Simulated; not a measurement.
In doubt: masses and optical values from hybrid runs of this build are listed as unsure, which bears on the screening that GW takes from such a start.

Rows from a G0W0 calculation on LaAs (rocksalt (001) film, 2 layers) (G0W0 on HSE06, plane waves, PAW; 2×2×1 mesh, 258 empty bands, screening to 35 eV), in eV. Spin-orbit coupling is left out.

| row | k | band | start | Σx | Σc at the solution | Vxc |
| --- | --- | --- | --- | --- | --- | --- |
| A | Γ | c2 | -2.227 | -6.184 | -4.386 | -10.540 |
| B | Γ | c1 | -3.346 | -5.910 | -4.032 | -9.969 |
| C | Γ | v1 | -3.801 | -15.965 | 1.908 | -14.796 |

Work out each quasiparticle level and how far it moved.

The quasiparticle equation reads E = start + Σx + Σc(E) − Vxc.

| row | E (eV) | shift (eV) |
| --- | --- | --- |
| A | -2.257 | −0.030 |
| B | -3.320 | +0.026 |
| C | -3.062 | +0.740 |

Limits: not at the basis limit; f levels unsure; coarse mesh for a sheet; no spin-orbit coupling.

Cost of the run (G0W0, HSE06, LaAs, 4 atoms, k-mesh 2×2×1, cutoff 420 eV, 258 empty bands, screening cutoff 35 eV, contour deformation): 3.1 min of wall time on 4 threads of Arm Neoverse V2, shared host.

[Runs of the session that timed out or met a known fault of the program may be left out.]

[Cells called generated may have been cut or substituted from an entry of the Crystallography Open Database or the Materials Project.]

[Hosts, paths, dates, database ids (printed as entryN), source tags and the programs' standing remarks are cut or masked in the printed files.]
